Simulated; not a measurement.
```json
{"subject": "λ, α²F and ρ(T) of Ru-Os-Os-Os-Ru stack of (111) layers", "lattice_ang": [[2.6774, 0.0, 0.0], [-1.3387, 2.3187, -0.0], [0.0, -0.0, 41.4981]], "atoms": [["Ru", 1.0, 1.0, 0.135], ["Os", 0.3333, 0.6667, 0.1854], ["Os", 0.6667, 0.3333, 0.2392], ["Os", 1.0, 1.0, 0.2929], ["Ru", 0.3333, 0.6667, 0.3433]], "method": "DFT PBEsol, scalar-relativistic, plane waves, PAW; PAW set soft_1", "program": "unnamed code", "settings_of_one_run": "cutoff 420 eV, 12×12×1 k-mesh, Methfessel-Paxton occupations, smearing width 0.2 eV, 24×24×1 scattering mesh, 3×3×1 q-mesh, PAW set soft 1", "cost": "10 runs, 64 min in all on 4 threads of Arm Neoverse V1, shared host (the runs of this entry)", "notes": "In doubt: the program doubts the meshes or the phonons of the coupling sums (in some of the runs), which bears on λ, Tc and transport values. Values taken over the cell’s volume include its vacuum. The program’s warnings: symmetry narrowed by fft grid and vibrations at or below zero. No spin–orbit coupling, which matters for Os. The structure is a hand-built model. In the run quoted no mode is imaginary at the wavevectors of the 3×3×1 mesh; wavevectors off that mesh are interpolated. Only scattering by harmonic phonons counts; impurities, grain boundaries and thermal expansion are left out. The structure was built by hand as an ordered model, and its stability against other phases was not tested.", "results": {"run": "PBEsol, q 3×3×1, k 12×12×1, scattering 24×24×1", "coupling_constant_lambda": "0.763", "log_mean_phonon_energy_omega_log": "17.7 meV", "states_at_the_fermi_level": "2.79 states/eV/spin/cell", "sheet_resistance_at_300_k": "94.8 Ω per square", "change_between_its_two_finest_scattering_meshes": "λ 13 %, resistivity at 300 K 2 %", "time_of_that_run": "21 min"}}
```

[Logs are printed without paths, hosts, clocks, repeated set-up lines and the standing remarks that a program may print on its own settings, such as how far it seeks lower states.]

[Hosts, paths, dates, database ids (printed as entryN), source tags and the programs' standing remarks are cut or masked in the printed files.]
